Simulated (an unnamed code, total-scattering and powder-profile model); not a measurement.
# Reading a pair distribution function

The sample is crystalline RbSc2P2. Simulated PDF in the usual small-box form: Gaussian pair peaks weighted by bi bj/⟨b⟩² (atomic numbers for X-rays), the baseline −4πρ₀r, resolution damping and a Fourier cut at Qmax. Settings: X-ray weights (bi = Z), Uiso Rb 0.0112, Sc 0.0133, P 0.0129 Å², Qmax 27 Å⁻¹, Qdamp 0.02 Å⁻¹, Qbroad 0 Å⁻¹, δ₂ 1 Å², r up to 20.0 Å.

| r (Å) | G (Å⁻²) |
| --- | --- |
| 0.90 | -0.38 |
| 1.10 | -0.47 |
| 1.20 | -0.51 |
| 1.40 | -0.59 |
| 1.50 | -0.63 |
| 1.70 | -0.72 |
| 1.80 | -0.76 |
| 2.00 | -0.84 |
| 2.20 | -0.86 |
| 2.30 | -0.66 |
| 2.50 | 0.74 |
| 2.60 | 1.08 |
| 2.80 | -0.33 |
| 3.00 | -0.93 |
| 3.10 | -0.62 |
| 3.30 | -0.26 |
| 3.40 | -0.65 |
| 3.60 | -1.32 |
| 3.70 | -1.10 |
| 3.90 | 1.30 |
| 4.10 | 3.45 |
| 4.20 | 2.79 |
| 4.40 | 0.54 |
| 4.50 | 0.80 |
| 4.70 | 0.82 |
| 4.80 | -0.38 |
| 5.00 | -1.57 |
| 5.20 | -0.49 |
| 5.30 | -0.23 |
| 5.50 | -1.47 |
| 5.60 | -2.05 |
| 5.80 | -2.31 |
| 6.00 | -0.77 |
| 6.10 | 1.15 |
| 6.30 | 3.04 |
| 6.40 | 2.44 |
| 6.60 | 0.84 |
| 6.70 | -0.51 |
| 6.90 | -1.80 |
| 7.10 | -1.61 |
| 7.20 | -1.61 |
| 7.40 | -0.78 |
| 7.50 | 1.24 |
| 7.70 | 5.74 |
| 7.90 | 1.95 |
| 8.00 | -0.18 |
| 8.20 | -1.41 |
| 8.30 | -1.05 |
| 8.50 | -1.27 |
| 8.60 | -2.13 |
| 8.80 | -2.15 |
| 9.00 | 0.22 |
| 9.10 | 0.35 |
| 9.30 | -1.22 |
| 9.40 | -1.47 |
| 9.60 | -0.83 |
| 9.70 | -0.98 |
| 9.90 | 0.80 |
| 10.10 | 6.49 |
| 10.20 | 6.43 |
| 10.40 | 1.48 |
| 10.50 | -0.79 |
| 10.70 | -2.40 |
| 10.90 | -3.23 |
| 11.00 | -3.23 |
| 11.20 | -1.53 |
| 11.30 | -0.60 |
| 11.50 | 0.63 |
| 11.60 | 1.24 |
| 11.80 | 1.45 |

Q: Which pairs make the first peaks, at what distances and how many?

| maximum (Å) | G (Å⁻²) | heaviest pairs near it |
| --- | --- | --- |
| 2.59 | 1.1 | Sc–P 2.593 Å, 4 per Sc on average |
| 3.25 | -0.2 | Sc–Sc 3.261 Å, 4 per Sc on average |
| 4.10 | 3.5 | Rb–Sc 4.184 Å, 8 per Rb on average; Rb–P 3.994 Å, 8 per Rb on average |

Weights bi bj/⟨b⟩² an atom pair: Rb–Rb 2.88, Rb–Sc 1.63, Rb–P 1.17, Sc–Sc 0.93, Sc–P 0.66, P–P 0.47.

Below the shortest distance G follows −4πρ₀r with ρ₀ = 0.0337 Å⁻³, a slope of -0.423 Å⁻³. The cut at Qmax adds ripples of period 2π/Qmax = 0.23 Å.

The structure:

Space group I4/mmm (no. 139), a = 4.6122 Å, c = 13.9650 Å.

| site | atom | x | y | z |
| --- | --- | --- | --- | --- |
| 2a | Rb | 0 | 0 | 0 |
| 4d | Sc | 1/2 | 0 | 1/4 |
| 4e | P | 1/2 | 1/2 | 0.1651 |

The structure is made up (other elements in a known structure type) and was relaxed with DFT (PBE) in that symmetry; it need not be stable.

Cost of the run (unnamed code, cell relaxation, PBE, RbSc2P2, 5 atoms, k-mesh 9×9×9, cutoff 420 eV): 35 s of wall time on 4 threads of Arm Neoverse V1, shared host.

[A formula made up here can match a known compound.]
